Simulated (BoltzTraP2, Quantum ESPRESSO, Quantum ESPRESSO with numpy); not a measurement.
# PbO (invented, started as wurtzite): band edges, effective masses and transport, part 3 of 3

How do electrons and holes move in PbO (invented, started as wurtzite)? Find the band edges, their curvature and the transport coefficients against doping.

Quantum ESPRESSO 7.5; DFT PBEsol, scalar-relativistic, plane waves, PseudoDojo stringent norm-conserving pseudopotentials.

So far, hole density-of-states mass at 300 K (m_e): step 10 (Boltzmann transport at constant relaxation time) 8.86.

## Step 11: The same bands in BoltzTraP2

A public code on the same bands checks the own sums.

This step: DFT PBEsol, scalar-relativistic, plane waves, PseudoDojo stringent norm-conserving pseudopotentials; rigid bands, constant relaxation time (BoltzTraP2 26.3.1).

Started as:

```console
> btp2 -vv -n 4 interpolate -m 5 -e -0.1 -E 0.1 x.save
> btp2 -vv -n 4 integrate interpolation.bt2 250:800:250
```

Elapsed: 3.8 s, on 4 threads of Arm Neoverse V2, shared host; peak memory 0.33 GiB; 4.3 s of CPU time.

Resolved: 1.6 or more steps of the interpolation mesh to the thermal or Fermi wavevector, and some 400 points in the thermal shell; interpolated between the rows of .condtens and .halltens to the stated doping; y agrees with x. Transport, by row:

```
T (K)  doping (cm^-3, + holes)  mu - E_VBM (eV)  S x (uV/K)  S z (uV/K)  sigma/tau x (1/(Ω m s))  sigma/tau z (1/(Ω m s))  kappa_e/tau x (W/(m K s))  kappa_e/tau z (W/(m K s))  R_H xyz, B along z (cm³/C)  resolved by the mesh
  250                 -1.00e21            1.845       -96.9       -70.3                  1.96e19                  4.02e19                    1.13e14                    2.38e14                    -0.00628                   yes
  250                 -3.00e20            1.786      -162.5      -132.3                  5.86e18                  1.56e19                    3.22e13                    7.42e13                     -0.0207                    no
  250                 -1.00e20             1.75      -242.3      -213.3                  1.93e18                  5.71e18                    1.03e13                    2.42e13                     -0.0623                   yes
  250                 -3.00e19            1.719      -339.4        -314                  5.78e17                  1.75e18                    3.05e12                    7.02e12                      -0.207                   yes
  250                 -1.00e19            1.694      -431.9      -408.2                  1.93e17                  5.87e17                    1.01e12                    2.31e12                      -0.622                   yes
  250                 -1.00e18            1.644      -629.2      -606.5                  1.93e16                  5.88e16                    1.01e11                    2.28e11                       -6.21                   yes
  250                  1.00e18           0.1364       697.6       729.9                  2.60e16                  4.91e15                    8.56e10                    2.38e10                      -0.115                   yes
  250                  1.00e19           0.0866       499.1       531.7                  2.60e17                  4.92e16                    8.62e11                    2.40e11                     -0.0115                   yes
  250                  3.00e19           0.0625       404.3       437.2                  7.78e17                  1.48e17                    2.60e12                    7.25e11                    -0.00387                   yes
  250                  1.00e20            0.035       300.2         334                  2.58e18                  4.96e17                    8.85e12                    2.47e12                    -0.00116                   yes
  250                  3.00e20           0.0068       204.9       241.6                  7.62e18                  1.52e18                    2.80e13                    7.89e12                    -2.77e-4                   yes
  250                  1.00e21          -0.0376       104.9         149                  2.38e19                  5.66e18                    1.09e14                    3.13e13                     6.33e-4                   yes
  500                 -1.00e21            1.826      -165.6      -146.2                  1.95e19                  3.82e19                    2.01e14                    4.28e14                    -0.00622                   yes
  500                 -3.00e20             1.75      -253.9      -224.3                  5.86e18                  1.29e19                    6.00e13                    1.32e14                     -0.0208                   yes
  500                 -1.00e20            1.696      -343.1      -311.1                  1.95e18                  4.52e18                    1.99e13                    4.38e13                     -0.0623                   yes
  500                 -3.00e19            1.641      -444.7      -412.2                  5.85e17                  1.38e18                    5.96e12                    1.31e13                      -0.208                   yes
  500                 -1.00e19            1.593      -538.8      -506.1                  1.95e17                  4.62e17                    1.99e12                    4.36e12                      -0.623                   yes
  500                 -1.00e18            1.493      -736.8      -704.1                  1.95e16                  4.63e16                    1.98e11                    4.34e11                       -6.23                   yes
  500                  1.00e18           0.2997       759.2       802.1                  2.42e16                  6.37e15                    1.86e11                    5.64e10                        2.19                   yes
  500                  1.00e19           0.2003       560.9       603.8                  2.42e17                  6.38e16                    1.87e12                    5.69e11                        0.22                   yes
  500                  3.00e19           0.1525       466.2       509.2                  7.24e17                  1.92e17                    5.62e12                    1.71e12                      0.0743                   yes
  500                  1.00e20           0.0991       362.7       405.4                  2.41e18                  6.44e17                    1.89e13                    5.77e12                      0.0233                   yes
  500                  3.00e20           0.0471       268.6       310.6                  7.17e18                  1.98e18                    5.84e13                    1.78e13                     0.00879                   yes
  500                  1.00e21          -0.0222       168.7       205.5                  2.34e19                  7.26e18                    2.12e14                    6.52e13                     0.00399                   yes
  750                 -1.00e21            1.795      -210.3      -199.1                  1.91e19                  3.65e19                    2.62e14                    5.57e14                    -0.00611                   yes
  750                 -3.00e20            1.699      -306.8      -288.4                  5.77e18                  1.16e19                    7.92e13                    1.73e14                     -0.0205                   yes
  750                 -1.00e20            1.623        -399      -378.3                  1.92e18                  3.97e18                    2.64e13                    5.83e13                     -0.0615                   yes
  750                 -3.00e19            1.543      -501.8      -480.4                  5.78e17                  1.20e18                    7.93e12                    1.75e13                      -0.205                   yes
  750                 -1.00e19            1.471      -596.2      -574.6                  1.93e17                  4.01e17                    2.64e12                    5.85e12                      -0.615                   yes
  750                 -1.00e18            1.322      -794.4      -772.7                  1.92e16                  4.01e16                    2.63e11                    5.82e11                       -6.16                   yes
  750                  1.00e18           0.4739       798.8       832.2                  2.39e16                  7.54e15                    2.76e11                    9.02e10                         4.5                   yes
  750                  1.00e19           0.3249       600.5       633.9                  2.39e17                  7.55e16                    2.77e12                    9.11e11                       0.451                   yes
  750                  3.00e19           0.2535       505.9       539.2                  7.16e17                  2.27e17                    8.34e12                    2.74e12                       0.151                   yes
  750                  1.00e20           0.1741       402.4       435.2                  2.38e18                  7.61e17                    2.80e13                    9.21e12                      0.0464                   yes
  750                  3.00e20           0.0985       308.2       339.7                  7.14e18                  2.32e18                    8.51e13                    2.82e13                      0.0164                   yes
  750                  1.00e21           0.0038       206.7       233.2                  2.37e19                  8.23e18                    2.97e14                    1.02e14                     0.00593                   yes
```

## Step 12: Summary of results

- gap: 1.756 eV, indirect
- valence-band maximum: k = (0.29, 0.29, 0)
- conduction-band minimum: k = (0, -0.5, 0.37)
- electron masses (mₑ): 0.731, 1.39, 1.81
- electron valleys: 6
- hole masses (mₑ): 0.765, 2.86, 28
- hole valleys: 6
- Seebeck coefficient at 300 K, n-type 1e19 cm⁻³ (x, y, z): -461, -461, -429 µV/K
- Seebeck coefficient at 300 K, p-type 1e19 cm⁻³ (x, y, z): 513, 513, 559 µV/K

In words: PbO (invented, started as wurtzite) has an indirect gap of 1.76 eV at this level, from k = (0.29, 0.29, 0) to k = (0, -0.5, 0.37), with conductivity masses of 1.1 mₑ (from the curvature) for electrons and 1.8 mₑ for holes. The conduction valley is anisotropic: its heaviest mass is 2.5 times its lightest. At 1e20 cm⁻³ and 300 K the power factor over τ is about equal for electrons and holes. Between 1e17 and 1e18 cm⁻³ the Seebeck coefficient of holes falls by 198 µV/K, the (k/e) ln 10 = 198 µV/K a decade of a non-degenerate gas. At 300 K and 1e18 cm⁻³ the holes give a Lorenz number of 1.42e-8 V²/K², against 1.86e-8 for one parabolic band: bands that are flat along one direction or narrow against kT pull it down (1.49e-8 in two dimensions). Semilocal functionals usually give gaps that are too small, and light masses that are too light along with them. Spin–orbit coupling is left out, which can shift and split bands of the heavier elements. The structure was built on a prototype and is not known to exist; its stability against other structures was not tested. A valley off the symmetry points is so flat that its masses mean little at room temperature.

[Launcher and loader lines and one remark on files are left out of these logs.]

[Logs are printed without paths, hosts, clocks, repeated set-up lines and the standing remarks that a program may print on its own settings, such as how far it seeks lower states.]

[Hosts, paths, dates, database ids (printed as entryN), source tags and the programs' standing remarks are cut or masked in the printed files.]
